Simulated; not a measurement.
# CH2 on Al(110), hollow start, 2x2 cell: photoemission fingerprints

Aim: how the adsorbate changes the work function, the valence spectrum and the core levels in CH2 on Al(110), hollow start, 2x2 cell.

Method: DFT, PBE, plane-wave PAW, default files, scalar-relativistic.

## 1. Starting point

The cell holds 5 atoms: 5 Al. Cell: a = 4.040 Å, b = 2.857 Å, c = 20.713 Å, α = 90.0°, β = 90.0°, γ = 90.0°. It derives from Al. Vacuum lies along c.

## 2. The clean face

The clean face is the reference for what the added atoms change.

Input file input.yaml:

```yaml
crystal:
  lattice:
    - [4.04, 0.0, 0.0]
    - [0.0, 2.856711396, 0.0]
    - [0.0, 0.0, 20.713422792]
  atoms:
    - { symbol: Al, position: [0.0, 0.0, 0.637915951] }
    - { symbol: Al, position: [0.5, 0.5, 0.568957975] }
    - { symbol: Al, position: [0.0, 0.0, 0.5] }
    - { symbol: Al, position: [0.5, 0.5, 0.431042025] }
    - { symbol: Al, position: [0.0, 0.0, 0.362084049] }
kpoints:
  mp_grid: { grid: [10, 14, 1] }
scf:
  occupations: { method: fermi_dirac, width: 0.05 }
  n_extra_bands: 12
hamiltonian:
  xc: pbe
  pseudopotentials: { kind: paw }
output:
  forces: true
  write_potential: true
  volumetric_format: []
  dos:
    projected: true
    de: 0.05
    e_range: [-30, 12]
    method: { smearing: { sigma: 0.1, scheme: gaussian } }
efield:
  axis: 3
  dipole_correction: true
relax:
  f_tol: 0.03
  max_steps: 50
  constraints: [{ sites: [2, 3, 4] }]
```

On the command line:

```console
dft run input.yaml --threads 4 --pin off --max-ram 12288MiB --backend cpu --events-out ev --progress --plain --runs-dir out
```

Numbers of over 12 decimals in the logs are rounded to 6 here.

The program printed:

```text
scf.n_extra_bands = 12 over 8 filled bands (N_el = 15.0): the run solves 20 bands
Engine: dft, x86_64-unknown-linux-gnu
Pseudopotentials: kind: paw
Pseudopotential: Al, paw, valence charge 3, recommended cutoff 420 eV (normal), Al.paw
Functional definition: PBE
  parameter kappa = 0.804
  parameter beta = 0.066725
  exchange = pbe_x(kappa = kappa, mu = beta*pi^2/3)
  correlation = pbe_c(beta = beta)
Crystal: 5 atoms, lattice volume = 239.056 Å³
Basis set: ecut = 420 eV, 4701 PW (Γ), exchange–correlation on 60×40×288 points (8 copies of the dense FFT grid, shifted against one another)
Bands: 20, of which v1, the nominal top of the filled ones, is band 8 counted from 1 (7 counted from 0)
Symmetry: 4 space group operations
k-points: 48 of 140
Non-local potential: Al, projectors of the file, l = 0: 2, l = 1: 2, l = 2: 1
PAW form: soft (Blöchl's): semilocal exchange-correlation on the pseudo side does not see the compensation charge
PAW one-centre angular grid: Al, 110 points (default); XC on 64 Gauss nodes
Initial density: superposition of atomic densities (neutral atoms: chi_scale 0, normalization atom), corrected by the library's trained network
Initial wavefunctions: pseudopotential atomic-orbital guess
Functional: x = pbe(κ = 0.804, μ = 0.219515), c = pbe(β = 0.066725)
SCF iter   1: F=—  HF=-2686.119539 eV  |F-HF|=—  |Δ(HF+E_count)|=         —  Δρ=1.16e-3  dr2=7.16e-3  ethr=1.77e-3  p=0.000 e·Å  D=2.99e-14 V/Å  ΔV_dip=-0.00 eV  dr2_dipole=3.52e-9  V_vac-E_F(+/−)=3.93/3.93 eV  ⟨swp⟩=8.6  Hψ=6964  notcnv=0  defer=47
efield: sawtooth ramp at fractional position 0.9500 (placed from the atoms, in the widest stretch of the axis that holds none; the zero of the levels goes with the place), width 0.1000; the density the first Hamiltonian is built on has a dipole p = 0.000 e·Å; the dipole correction subtracts the counter field D = 2.99e-14 V/Å, which shifts the + side's vacuum level by -0.00 eV against the − side's; the planar-averaged density in the ramp window peaks in size at 6.9e-5 e/Å³
preconditioner: auto → LDOS  [metal: Δε(μ)=0.082 eV  Ē_g=8.169 eV  σ=0.050 eV  W_gap=0.37  n_scr=20 (ndim 8)  ℏωp=9.3 eV  f_vac=0.499  D(μ)=1.21/eV (n_scr^D=6)  β→1.0]
SCF iter   2: F=—  HF=-2686.120031 eV  |F-HF|=—  |Δ(HF+E_count)|=   4.92e-4  Δρ=3.15e-4  dr2=1.13e-3  ethr=4.77e-5  p=0.000 e·Å  D=2.53e-6 V/Å  ΔV_dip=-0.00 eV  dr2_dipole=2.11e-8  V_vac-E_F(+/−)=3.91/3.91 eV  ⟨swp⟩=3.1  Hψ=2027  notcnv=0  defer=195
SCF iter   3: F=—  HF=-2686.120002 eV  |F-HF|=—  |Δ(HF+E_count)|=   2.91e-5  Δρ=1.07e-4  dr2=3.22e-4  ethr=7.50e-6  p=0.000 e·Å  D=3.58e-6 V/Å  ΔV_dip=-0.00 eV  dr2_dipole=6.91e-9  V_vac-E_F(+/−)=3.94/3.94 eV  ⟨swp⟩=1.9  Hψ=959  notcnv=0  defer=195
iter 4 did not close the SCF: its close was put off for the readings that it lacked (scf_convergence_deferred on its scf_iter line)
SCF iter   4: F=-2686.119968 eV  HF=-2686.119979 eV  |F-HF|=1.07e-5  |Δ(HF+E_count)|=   2.34e-5  Δρ=4.16e-5  dr2=1.68e-5  ethr=2.15e-6  p=0.000 e·Å  D=1.80e-7 V/Å  ΔV_dip=-0.00 eV  dr2_dipole=4.35e-10  V_vac-E_F(+/−)=3.93/3.93 eV  ⟨swp⟩=1.5  Hψ=871  notcnv=0  defer=195
iter 5 did not close the SCF: its close was put off for the readings that it lacked (scf_convergence_deferred on its scf_iter line)
SCF iter   5: F=-2686.119977 eV  HF=-2686.119977 eV  |F-HF|=2.89e-7  |Δ(HF+E_count)|=   1.55e-6  Δρ=1.11e-5  dr2=8.88e-7  ethr=1.12e-7  p=-0.000 e·Å  D=-7.08e-8 V/Å  ΔV_dip=0.00 eV  dr2_dipole=8.49e-13  V_vac-E_F(+/−)=3.93/3.93 eV  ⟨swp⟩=2.0  Hψ=983  notcnv=0  defer=195
SCF iter   6: F=-2686.119977 eV  HF=-2686.119977 eV  |F-HF|=8.61e-9  |Δ(HF+E_count)|=   1.55e-7  Δρ=1.70e-6  dr2=2.52e-8  ethr=5.92e-9  p=0.000 e·Å  D=1.23e-8 V/Å  ΔV_dip=-0.00 eV  dr2_dipole=2.30e-11  V_vac-E_F(+/−)=3.93/3.93 eV  ⟨swp⟩=13.7  Hψ=6761  notcnv=0
SCF 1 converged in 6 iterations: F = -2686.119977 eV  dr2 = 2.52e-8
  greatest PAW one-centre occupation: 0.486 electrons in one spin orbital (limit 2), on the Al atom at site 0 (counted from 0), in its partial waves of l = 0
relax step   1: F+E_penalty+E_count = -2686.11997722 eV  Δ(F+E_penalty+E_count) = +0.000e0 eV  max|allowed force component| = 2.312e-1 eV/Å  Δτ_max = 0.0000 Å  (6 SCF iters, dr2 threshold 2.25e-5 eV, accepted)
Initial density: handed on by an earlier stage of this run
Initial wavefunctions: those handed on with the density
iter 1 solved again at ethr=8.52e-5 eV; its pass at ethr=3.10e-3 eV (dr2=1.28e-2 eV) is discarded
SCF iter   1: F=—  HF=-2686.130650 eV  |F-HF|=—  |Δ(HF+E_count)|=         —  Δρ=1.25e-3  dr2=1.80e-2  ethr=8.52e-5  p=0.000 e·Å  D=4.13e-9 V/Å  ΔV_dip=-0.00 eV  dr2_dipole=3.64e-4  V_vac-E_F(+/−)=3.95/3.95 eV  ⟨swp⟩=2.2  Hψ=4997  notcnv=0  defer=211
efield: sawtooth ramp at fractional position 0.9500 (handed on by an earlier solve), width 0.1000; the density the first Hamiltonian is built on has a dipole p = 0.000 e·Å; the dipole correction subtracts the counter field D = 4.13e-9 V/Å, which shifts the + side's vacuum level by -0.00 eV against the − side's; the planar-averaged density in the ramp window peaks in size at 1.9e-6 e/Å³
eigensolver tolerance schedule calibrated: the retry pair's looser diagonalisation under-reported the residual by θ = 0.29 (0.19/decade); ethr = c·dr2/N_el runs at the constant in force after the calibration composes with the one it found (an armed cap, an earlier calibration), c = 2.9e-2
preconditioner: auto → LDOS  [metal: Δε(μ)=0.035 eV  Ē_g=8.217 eV  σ=0.050 eV  W_gap=0.17  n_scr=20 (ndim 8)  ℏωp=9.3 eV  f_vac=0.505  D(μ)=1.21/eV (n_scr^D=6)  β→1.0]
SCF iter   2: F=—  HF=-2686.129949 eV  |F-HF|=—  |Δ(HF+E_count)|=   7.01e-4  Δρ=9.30e-4  dr2=1.38e-2  ethr=3.48e-5  p=0.004 e·Å  D=3.35e-3 V/Å  ΔV_dip=-0.07 eV  dr2_dipole=3.40e-5  V_vac-E_F(+/−)=3.86/3.93 eV  ⟨swp⟩=2.1  Hψ=1500  notcnv=0  defer=211
SCF iter   3: F=—  HF=-2686.127579 eV  |F-HF|=—  |Δ(HF+E_count)|=   2.37e-3  Δρ=1.44e-4  dr2=3.76e-4  ethr=2.67e-5  p=-0.002 e·Å  D=-1.15e-3 V/Å  ΔV_dip=0.02 eV  dr2_dipole=1.05e-4  V_vac-E_F(+/−)=3.96/3.94 eV  ⟨swp⟩=2.4  Hψ=1300  notcnv=0  defer=211
SCF iter   4: F=—  HF=-2686.127764 eV  |F-HF|=—  |Δ(HF+E_count)|=   1.86e-4  Δρ=4.88e-5  dr2=3.88e-5  ethr=7.25e-7  p=-0.001 e·Å  D=-4.56e-4 V/Å  ΔV_dip=0.01 eV  dr2_dipole=1.78e-5  V_vac-E_F(+/−)=3.95/3.94 eV  ⟨swp⟩=2.4  Hψ=1279  notcnv=0  defer=211
SCF iter   5: F=-2686.127766 eV  HF=-2686.127766 eV  |F-HF|=2.83e-7  |Δ(HF+E_count)|=   1.84e-6  Δρ=9.88e-6  dr2=4.35e-7  ethr=6.45e-9  p=-0.001 e·Å  D=-7.66e-4 V/Å  ΔV_dip=0.02 eV  dr2_dipole=2.08e-10  V_vac-E_F(+/−)=3.96/3.94 eV  ⟨swp⟩=14.7  Hψ=7005  notcnv=0
SCF 2 converged in 5 iterations: F = -2686.127766 eV  dr2 = 4.35e-7
  greatest PAW one-centre occupation: 0.486 electrons in one spin orbital (limit 2), on the Al atom at site 4 (counted from 0), in its partial waves of l = 0
relax step   2: F+E_penalty+E_count = -2686.12776637 eV  Δ(F+E_penalty+E_count) = -7.789e-3 eV  max|allowed force component| = 7.217e-2 eV/Å  Δτ_max = 0.1059 Å  (5 SCF iters, dr2 threshold 3.34e-6 eV, accepted)
SCF iter   1: F=—  HF=-2686.129498 eV  |F-HF|=—  |Δ(HF+E_count)|=         —  Δρ=3.89e-4  dr2=1.83e-3  ethr=1.05e-4  p=-0.001 e·Å  D=-7.66e-4 V/Å  ΔV_dip=0.02 eV  dr2_dipole=4.94e-5  V_vac-E_F(+/−)=3.95/3.94 eV  ⟨swp⟩=2.9  Hψ=2610  notcnv=0  defer=206
efield: sawtooth ramp at fractional position 0.9500 (handed on by an earlier solve), width 0.1000; the density the first Hamiltonian is built on has a dipole p = -0.001 e·Å; the dipole correction subtracts the counter field D = -7.66e-4 V/Å, which shifts the + side's vacuum level by +0.02 eV against the − side's; the planar-averaged density in the ramp window peaks in size at 1.8e-6 e/Å³
preconditioner: auto → LDOS  [metal: Δε(μ)=0.084 eV  Ē_g=8.183 eV  σ=0.050 eV  W_gap=0.40  n_scr=20 (ndim 8)  ℏωp=9.3 eV  f_vac=0.502  D(μ)=1.20/eV (n_scr^D=6)  β→1.0]
SCF iter   2: F=—  HF=-2686.129416 eV  |F-HF|=—  |Δ(HF+E_count)|=   8.16e-5  Δρ=2.93e-4  dr2=1.80e-3  ethr=1.22e-5  p=-0.002 e·Å  D=-1.87e-3 V/Å  ΔV_dip=0.04 eV  dr2_dipole=4.84e-5  V_vac-E_F(+/−)=3.98/3.94 eV  ⟨swp⟩=2.5  Hψ=1768  notcnv=0  defer=206
SCF iter   3: F=—  HF=-2686.129141 eV  |F-HF|=—  |Δ(HF+E_count)|=   2.76e-4  Δρ=4.24e-5  dr2=3.10e-5  ethr=1.20e-5  p=-0.001 e·Å  D=-5.50e-4 V/Å  ΔV_dip=0.01 eV  dr2_dipole=7.82e-6  V_vac-E_F(+/−)=3.95/3.94 eV  ⟨swp⟩=1.9  Hψ=909  notcnv=0  defer=206
SCF iter   4: F=—  HF=-2686.129349 eV  |F-HF|=—  |Δ(HF+E_count)|=   2.09e-4  Δρ=2.29e-5  dr2=9.90e-6  ethr=2.07e-7  p=-0.001 e·Å  D=-6.30e-4 V/Å  ΔV_dip=0.01 eV  dr2_dipole=1.38e-6  V_vac-E_F(+/−)=3.95/3.94 eV  ⟨swp⟩=2.3  Hψ=1063  notcnv=0  defer=206
SCF iter   5: F=—  HF=-2686.129348 eV  |F-HF|=—  |Δ(HF+E_count)|=   1.23e-6  Δρ=6.53e-6  dr2=4.98e-7  ethr=6.60e-8  p=-0.001 e·Å  D=-6.02e-4 V/Å  ΔV_dip=0.01 eV  dr2_dipole=1.82e-8  V_vac-E_F(+/−)=3.95/3.94 eV  ⟨swp⟩=1.5  Hψ=862  notcnv=0  defer=206
SCF iter   6: F=-2686.129348 eV  HF=-2686.129348 eV  |F-HF|=1.70e-8  |Δ(HF+E_count)|=   7.66e-8  Δρ=1.76e-6  dr2=2.95e-8  ethr=6.67e-10  p=-0.001 e·Å  D=-5.95e-4 V/Å  ΔV_dip=0.01 eV  dr2_dipole=1.42e-9  V_vac-E_F(+/−)=3.95/3.94 eV  ⟨swp⟩=14.2  Hψ=6282  notcnv=0
SCF 3 converged in 6 iterations: F = -2686.129348 eV  dr2 = 2.95e-8
relax step   3: F+E_penalty+E_count = -2686.12934829 eV  Δ(F+E_penalty+E_count) = -1.582e-3 eV  max|allowed force component| = 9.191e-3 eV/Å  Δτ_max = 0.0261 Å  (6 SCF iters, accepted)
NSCF: frozen V_eff on 48 k-points
the search or the solves at the SCF's close seem to have found levels that the self-consistency loop had missed (the run counts 1). By its estimate they hold under 1e-12 electrons; where the run keeps them, the occupations were computed again with them
WARN: The output density's exchange-correlation potential varies sharply where the density is thin. Do not read a vacuum level from v_tot or v_xc, or from such a field of the output density. On a cell that repeats whose density bears no net charge and no dipole along the vacuum's axis use v_es (v_loc + v_h of the components); under efield.dipole_correction with no amplitude use v_es + v_field, which holds any externa [...]
SCF converged after 6 iterations
Free energy (F): -2686.129348 eV
Harris-Foulkes:  -2686.129348 eV  (|F-HF|=1.70e-8)
Internal energy: -2686.118474 eV  (E = F + TS)
E sigma→0 (E₀):  -2686.123911 eV
Entropy (-TS):   -0.010874 eV (-2.175 meV/atom)
Fermi energy:    0.254137 eV
Dipole field:    D = -0.000641 V/Å  (p = -0.000847 e·Å, saw-weighted, corrected)
Work function:   Φ+ = 3.9512 eV   Φ− = 3.9379 eV
Levels:          The Fermi level and band energies are counted from a zero that moves with the ramp; work functions are not
--- Per-component energies (eV) ---
  E_band       = -58.500525
  E_kinetic    = 107.408945
  E_local      = -2547.551008  (includes V_loc(G=0)·N_el)
  E_nonlocal   = 52.624563
  E_hartree    = 1243.384498
  E_xc         = -194.795621
  E_vxc        = -139.536822  (∫ρ·V_xc dr)
  E_paw        = -2336.535294  (= ΣΔE_a)
  E_vpaw       = -18.210691  (= ΣTr[D̂ρ^β])
  E_aug_tail   = -0.000011  (compensation charges beyond the density's cutoff)
  E_efield     = 0.000000  (sawtooth field / dipole correction)
  E_vefield    = -0.000167  (∫n·V_field dr)
  E_ewald      = 989.345453
  E_smearing   = -0.010874  (= −TS)
  E_closure    = -0.000000  (closes the sum)
  Σ components = -2686.129348   (vs F -2686.129348, Δ=0.00e0)
--- Forces (eV/Å), atoms counted from 1 ---
  atom   1  Al     0.00000000     0.00000000    -0.00053790
  atom   2  Al     0.00000000     0.00000000     0.00919122
  atom   3  Al     0.00000000     0.00000000    -0.15477725
  atom   4  Al     0.00000000     0.00000000    -0.07206201
  atom   5  Al     0.00000000     0.00000000     0.21816856
  max |Σ_I F_I| component: 1.74e-5 eV/Å
--- Band table (eV; the first three rows and the last of 48) ---
  k-point 0: bands = [... 4 lower, -2.2390, -0.8325, -0.6061, -0.5440, 0.9600, 1.9611, 2.2686, 3.5593, ... 8 higher]
  k-point 1: bands = [... 4 lower, -2.1544, -0.7464, -0.5216, -0.4605, 1.0451, 2.0457, 2.3444, 3.6160, ... 8 higher]
  k-point 2: bands = [... 4 lower, -1.9010, -0.5003, -0.2680, -0.2159, 1.2936, 2.2995, 2.4112, 2.5290, ... 8 higher]
  k-point 47: bands = [... 4 lower, -2.4293, -2.4273, -2.2389, -1.1171, -0.5273, 0.5844, 0.9245, 1.0878, ... 8 higher]
--- Relaxed structure (3 steps of the walk, 3 accepted, 0 SCFs on fresh bases) ---
  F+E_penalty+E_count = -2686.12934829 eV   max|allowed force component| = 9.191e-3 eV/Å
  atoms:
    - { symbol: Al, position: [0.0, 0.0, 0.634066] }
    - { symbol: Al, position: [0.5, 0.5, 0.568595] }
    - { symbol: Al, position: [0.0, 0.0, 0.5] }
    - { symbol: Al, position: [0.5, 0.5, 0.431042] }
    - { symbol: Al, position: [0.0, 0.0, 0.362084049] }
```

Elapsed: 7.2 s, on 4 threads of AMD EPYC 9R14 (Zen 4), shared host; peak memory 0.65 GiB; 27 s of CPU time.

Relaxation path:

| step | energy less that of the first step (eV) | largest force component (eV/Å) |
| --- | --- | --- |
| 1 | 0.0000 | 0.2312 |
| 2 | -0.0078 | 0.0722 |
| 3 | -0.0094 | 0.0092 |

Forces are held to the 4 operations that the run works with; a distortion that breaks them can't arise in this run.

The atoms that moved most (Å):

| atom | dx | dy | dz | length |
| --- | --- | --- | --- | --- |
| Al1 | 0.000 | 0.000 | -0.080 | 0.080 |
| Al2 | 0.000 | 0.000 | -0.008 | 0.008 |

Final coordinates:

```xyz
5
Lattice="4.0400 0.0000 0.0000 0.0000 2.8567 0.0000 0.0000 0.0000 20.7134" Properties=species:S:1:pos:R:3
Al    0.0000    0.0000   13.1337
Al    2.0200    1.4284   11.7776
Al    0.0000    0.0000   10.3567
Al    2.0200    1.4284    8.9284
Al    0.0000    0.0000    7.5000
```

Numbers from this step:

| Property | Result |
| --- | --- |
| free energy | -2686.1293 eV |
| energy at zero smearing | -2686.1239 eV |
| smearing term TS | 0.01087 eV |
| Fermi energy | 0.2541 eV |
| symmetry operations | 4 |
| zero of energy | Fermi level |
| share of occupied states in no projected shell | 0.0158 of the occupied states in the window |
| DOS at the Fermi level | 1.192 states/eV/cell |
| work function, upper face | 3.951 eV |
| work function, lower face | 3.938 eV |

The planar mean, electrostatic potential oscillates, so the rows of the table below give means over windows of 1 Å about each position, cut where the curve ends. Its maxima inside the range that stand out by 2 % of the span (Å: eV): 8.9: -4.24, 10.4: -4.28, 11.8: -4.38. Its minima: 8.2: -5.26, 9.6: -5.28, 11.1: -5.35, 12.5: -5.78.

From the Fermi level. Planar mean, electrostatic potential against z; means over each step:

| z (Å) | planar mean, electrostatic potential (eV) |
| --- | --- |
| 0 | 3.94 |
| 1 | 3.94 |
| 2 | 3.94 |
| 3 | 3.94 |
| 4 | 3.93 |
| 5 | 3.84 |
| 6 | 2.87 |
| 7 | -1.98 |
| 8 | -4.72 |
| 9 | -4.54 |
| 10 | -4.75 |
| 11 | -4.95 |
| 12 | -4.91 |
| 13 | -4.35 |
| 14 | 0.0446 |
| 15 | 3.50 |
| 16 | 3.91 |
| 17 | 3.95 |
| 18 | 3.95 |
| 19 | 3.95 |
| 20 | 3.95 |

Recipe: projected DOS times atomic cross section and asymmetry factor (linear light, 54.7° from the polarisation), occupied states only, Fermi edge at 300 K, a Lorentzian width of 0.1 eV growing by 0 eV per eV of binding energy, and a resolution of 0.1 eV. Each atom is damped by exp[−depth/(λ cos θ)], θ = 75° from the normal, λ from the universal curve. Curves are cut 10 eV under the photon energy, above any shell that the free atom's threshold puts out of reach, or at the lower edge of the window: 11.2 eV at 21.2 eV, 12.4 eV at 150 eV, 12.4 eV at 1486.7 eV, 12.4 eV at 5414.7 eV and 12.4 eV at 9251.7 eV. Matrix elements of the solid and inelastic losses aren't modelled, nor non-dipole terms, which matter above 3 keV.

Share of each shell in the spectrum's area (%), by photon energy:

| shell | 21.2 eV | 150 eV | 1486.7 eV | 5414.7 eV | 9251.7 eV |
| --- | --- | --- | --- | --- | --- |
| Al 3s | 53.7 | 45.3 | 81.9 | 93.8 | 96.1 |
| Al 3p | 46.3 | 54.7 | 18.1 | 6.2 | 3.9 |

Cross sections used, in Mb an electron:

| shell | 21.2 eV | 150 eV | 1486.7 eV | 5414.7 eV | 9251.7 eV |
| --- | --- | --- | --- | --- | --- |
| Al 3s | 0.15 | 0.028 | 3.5e-4 | 1.3e-5 | 2.9e-6 |
| Al 3p | 0.070 | 0.018 | 4.0e-5 | 4.4e-7 | 5.9e-8 |

The DOS is smeared over a finite mesh, so a small value at the Fermi level depends on both. At the Fermi level the DOS is 1.19 states/eV a cell, and on the broadened curves Al 3p holds 66 % of the total there.

(Part 1 of 5 ends here.)

[Logs are printed without paths, hosts, clocks, repeated set-up lines and the standing remarks that a program may print on its own settings, such as how far it seeks lower states.]

[Hosts, paths, dates, database ids (printed as entryN), source tags and the programs' standing remarks are cut or masked in the printed files.]

[Maps of the electrostatic potential energy from the program leave out the sawtooth potential of an applied field or a dipole correction, so their vacuum need not be flat; work functions include it.]
